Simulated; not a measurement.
**Cu(100) / 3 layers Ni(100) / Cu(100): conductance against the plane-wave cutoff**

Aim: how far does the plane-wave cutoff move the conductance of Cu(100) / 3 layers Ni(100) / Cu(100), and what does each rung cost?

Main program and level: unnamed code; plane-wave DFT, PBE, PAW files, collinear spin; ballistic transport by layer matching (Landauer), zero bias.

This is a report of a sequence of runs, with most program output left out.

### 1. Starting point

The cell holds 14 atoms: 11 Cu and 3 Ni. Cell: a = 2.556 Å, b = 2.556 Å, c = 24.906 Å, α = 90.0°, β = 90.0°, γ = 90.0°. It derives from Cu and Ni. Regions: lead, 11 atoms (11 Cu); films, 3 atoms (3 Ni). The structure is stacked along c, and the current runs across the ab planes.

### 2. Rung 1

This rung of a ladder sets the plane-wave cutoff to 150 eV, coarser than advised. Energies from -0.27 to 0.27 eV in steps of 0.036 eV cover the slope of the Fermi function at 300 K, so the program can form a conductance.

The input, input.yaml:

```yaml
crystal:
  lattice:
    - [2.5561627297, 0.0, 0.0]
    - [0.0, 2.5561627297, 0.0]
    - [0.0, 0.0, 24.905612968]
  atoms:
    - { symbol: Cu, position: [0.0, 0.0, 0.0362865994] }
    - { symbol: Cu, position: [0.5, 0.5, 0.1088597981] }
    - { symbol: Cu, position: [0.0, 0.0, 0.1814329969] }
    - { symbol: Cu, position: [0.5, 0.5, 0.2540061956] }
    - { symbol: Cu, position: [0.0, 0.0, 0.3265793944] }
    - { symbol: Ni, position: [0.5, 0.5, 0.3964817961], spin: 1.0 }
    - { symbol: Ni, position: [0.0, 0.0, 0.4637134006], spin: 1.0 }
    - { symbol: Ni, position: [0.5, 0.5, 0.5309450052], spin: 1.0 }
    - { symbol: Cu, position: [0.0, 0.0, 0.6008474069] }
    - { symbol: Cu, position: [0.5, 0.5, 0.6734206056] }
    - { symbol: Cu, position: [0.0, 0.0, 0.7459938044] }
    - { symbol: Cu, position: [0.5, 0.5, 0.8185670031] }
    - { symbol: Cu, position: [0.0, 0.0, 0.8911402019] }
    - { symbol: Cu, position: [0.5, 0.5, 0.9637134006] }
magnetization:
  spin_polarized: true
kpoints:
  mp_grid: { grid: [12, 12, 1] }
hamiltonian:
  xc: pbe
scf:
  occupations: { method: fermi_dirac, width: 0.1 }
output:
  transmission:
    leads: [[0, 1]]
    kmesh: [18, 18]
    e_range: [-0.27, 0.27]
    de: 0.036
basis:
  ecutwfc: 150
```

Started as:

```
dft run input.yaml --threads 4 --pin off --max-ram 8192MiB --backend cpu --events-out ev --progress --plain --runs-dir out
```

Wall time 47 s (4 threads of Intel Xeon Platinum 8488C (Sapphire Rapids), shared host); peak memory 0.83 GiB.

The run finished; it serves as a test, and its numbers are not taken as the result.

### 3. Rung 2

This rung of a ladder sets the plane-wave cutoff to 200 eV, coarser than advised.

Edit input.yaml of step 2 so:

```diff
@@ -35,2 +35,2 @@
 basis:
-  ecutwfc: 150
+  ecutwfc: 200
```

It took 48 s on 4 threads; peak memory 0.9 GiB; 2.9 min of CPU time.

The run finished; it serves as a test, and its numbers are not taken as the result.

### 4. Rung 3

This rung of a ladder sets the plane-wave cutoff to 250 eV, coarser than advised.

Edit input.yaml of step 3 so:

```diff
@@ -35,2 +35,2 @@
 basis:
-  ecutwfc: 200
+  ecutwfc: 250
```

It took 62 s on 4 threads; peak memory 1 GiB; 3.6 min of CPU time.

The run finished; it serves as a test, and its numbers are not taken as the result.

### 5. Rung 4

This rung of a ladder sets the plane-wave cutoff to 300 eV, coarser than advised.

Edit input.yaml of step 4 so:

```diff
@@ -35,2 +35,2 @@
 basis:
-  ecutwfc: 250
+  ecutwfc: 300
```

Wall time 76 s (4 threads); peak memory 1.2 GiB; 4.5 min of CPU time.

The run finished; it serves as a test, and its numbers are not taken as the result.

### 6. Rung 5

This rung of a ladder sets the plane-wave cutoff to 360 eV, coarser than advised.

Edit input.yaml of step 5 so:

```diff
@@ -35,2 +35,2 @@
 basis:
-  ecutwfc: 300
+  ecutwfc: 360
```

Run time: 95 s. Hardware: 4 threads; peak memory 1.4 GiB.

The run finished; it serves as a test, and its numbers are not taken as the result.

### 7. Rung 6

This rung of a ladder sets the plane-wave cutoff to 420 eV.

Edit input.yaml of step 6 so:

```diff
@@ -35,2 +35,2 @@
 basis:
-  ecutwfc: 360
+  ecutwfc: 420
```

It took 1.9 min on 4 threads; peak memory 1.6 GiB.

This step gave:

```
free energy                                                                : -90396.1147 eV
energy at zero smearing                                                    : -90395.9771 eV
Fermi energy                                                               : 16.98 eV
magnetization                                                              : 1.450 μB
absolute magnetization                                                     : 1.765 μB
cell area                                                                  : 6.534 Å²
step of the lead's potential                                               : 0.5 meV
ballistic conductance of the lead                                          : 1.08e15 S/m²
estimated errors of the lead's conductance                                 : 0, 8.2, 0.2 % (band edges, k-mesh, distance from neutral)
lead conductance per cell                                                  : 0.9147 G₀
conductance of the junction                                                : 7.45e14 S/m²
junction conductance per cell                                              : 0.6286 G₀
estimated errors of the junction's conductance                             : 0.3, 0, 7.1, 0.1, 0.1 % (energy step, band edges, k-mesh, leads' steps, distance from neutral)
area resistance that the stack adds (contact term taken off, spin by spin) : 0.3132 fΩ m²
```

Per spin. Table of transmission, zone mean by energy, zero at the Fermi level:

```
energy (eV)   T up  T down
     -0.270  0.734   0.625
     -0.234  0.737   0.620
     -0.198  0.739   0.619
     -0.162  0.741   0.608
     -0.126  0.744   0.539
     -0.090  0.746   0.517
     -0.054  0.749   0.497
     -0.018  0.750   0.498
      0.018  0.756   0.517
      0.054  0.760   0.469
      0.090  0.768   0.495
      0.126  0.790   0.484
      0.162  0.808   0.630
      0.198  0.821   0.710
      0.234  0.831   0.726
      0.270  0.839   0.732
```

The lead's potential steps by 0.5 meV from period to period, small in itself. The program estimates the junction's conductance to 7.1 % from the k-mesh, 0.1 % from the leads' distance from neutral and 0.1 % from their steps.

### 8. Rung 7

This rung of a ladder sets the plane-wave cutoff to 500 eV.

Edit input.yaml of step 7 so:

```diff
@@ -35,2 +35,2 @@
 basis:
-  ecutwfc: 420
+  ecutwfc: 500
```

Run time: 2.3 min. Hardware: 4 threads; peak memory 1.9 GiB.

This step gave:

* free energy: -90396.1495 eV
* energy at zero smearing: -90396.0119 eV
* absolute magnetization: 1.766 μB
* lead conductance per cell: 0.9146 G₀
* area resistance that the stack adds (contact term taken off, spin by spin): 0.3131 fΩ m²

Per spin. The transmission, zone mean by energy, zero at the Fermi level:

```
energy (eV)   T up  T down
     -0.270  0.734   0.625
     -0.234  0.737   0.620
     -0.198  0.739   0.619
     -0.162  0.741   0.609
     -0.126  0.744   0.539
     -0.090  0.746   0.517
     -0.054  0.749   0.497
     -0.018  0.750   0.498
      0.018  0.756   0.518
      0.054  0.760   0.469
      0.090  0.768   0.494
      0.126  0.790   0.486
      0.162  0.808   0.630
      0.198  0.821   0.710
      0.234  0.831   0.726
      0.270  0.839   0.732
```

The conductance of the junction is 7.5e14 S/m², 0.0080 % under the 7.5e14 S/m² of the last finished run, within the error estimates, leads' steps apart, of 7.1 and 7.1 %.

### 9. Rung 8

This rung of a ladder sets the plane-wave cutoff to 600 eV.

Edit input.yaml of step 8 so:

```diff
@@ -35,2 +35,2 @@
 basis:
-  ecutwfc: 500
+  ecutwfc: 600
```

The job ended after 3.8 min (4 threads; peak memory 2.3 GiB).

Numbers from this step:

- free energy: -90396.1570 eV
- energy at zero smearing: -90396.0194 eV
- magnetization: 1.451 μB
- absolute magnetization: 1.767 μB
- area resistance that the stack adds (contact term taken off, spin by spin): 0.3130 fΩ m²

The conductance of the junction is 7.5e14 S/m², 0.0040 % over the 7.5e14 S/m² of the last finished run, within the error estimates, leads' steps apart, of 7.1 and 7.1 %.

### 10. All levels side by side

Times are for 4 threads of Intel Xeon Platinum 8488C (Sapphire Rapids), shared host. Results by setting:

```
no.  rung (eV)  conductance of the junction (S/m²)  area resistance that the stack adds (contact term taken off, spin by spin) (fΩ m²)     time  memory (GiB)
  1        420                             7.45e14                                                                              0.3132  1.9 min           1.6
  2        500                             7.45e14                                                                              0.3131  2.3 min           1.9
  3        600                             7.45e14                                                                              0.3130  3.8 min           2.3
```

The runs together, line t_junction_0_up. t_junction_0_up, 420 = 500 = 600 against energy, zero at the Fermi level:

```
energy (eV)  t_junction_0_up, 420 = 500 = 600
     -0.270                             0.734
     -0.234                             0.737
     -0.198                             0.739
     -0.162                             0.741
     -0.126                             0.744
     -0.090                             0.746
     -0.054                             0.749
     -0.018                             0.750
      0.018                             0.756
      0.054                             0.760
      0.090                             0.768
      0.126                             0.790
      0.162                             0.808
      0.198                             0.821
      0.234                             0.831
      0.270                             0.839
```

### 11. Summary of results

| Item | Value |
| --- | --- |
| conductance, plane-wave cutoff 420 | 0.7454×10¹⁵ S/m² |
| conductance, plane-wave cutoff 500 | 0.7454×10¹⁵ S/m² |
| conductance, plane-wave cutoff 600 | 0.7454×10¹⁵ S/m² |

What this shows: Over the ladder the conductance spans 54 %. Distance from the last rung (600, 3.8 min): 150: 53 % in 47 s; 200: 16 % in 48 s; 250: 7.2 % in 62 s; 300: 1.1 % in 76 s; 360: 0.042 % in 95 s; 420: 0.0040 % in 1.9 min; 500: 0.0040 % in 2.3 min. From 300 on, every rung lies within 2 % of the last, at 33 % of its time. That rung is coarser than advised, so other results of it aren't to be trusted. The area resistance, a difference of two terms and so more sensitive, spans 0.313 to 0.313 fΩ m² over the rungs at advised settings. The last rung is a reference, not a proven limit, and errors from the settings that all rungs share don't show in this ladder. One magnetic start was tried, and the two spins conduct in parallel without mixing. Ni(100) is stretched by 2.6 % in plane to fit Cu(100), at its own atomic volume.

[Logs are printed without paths, hosts, clocks, repeated set-up lines and the standing remarks that a program may print on its own settings, such as how far it seeks lower states.]

[Hosts, paths, dates, database ids (printed as entryN), source tags and the programs' standing remarks are cut or masked in the printed files.]
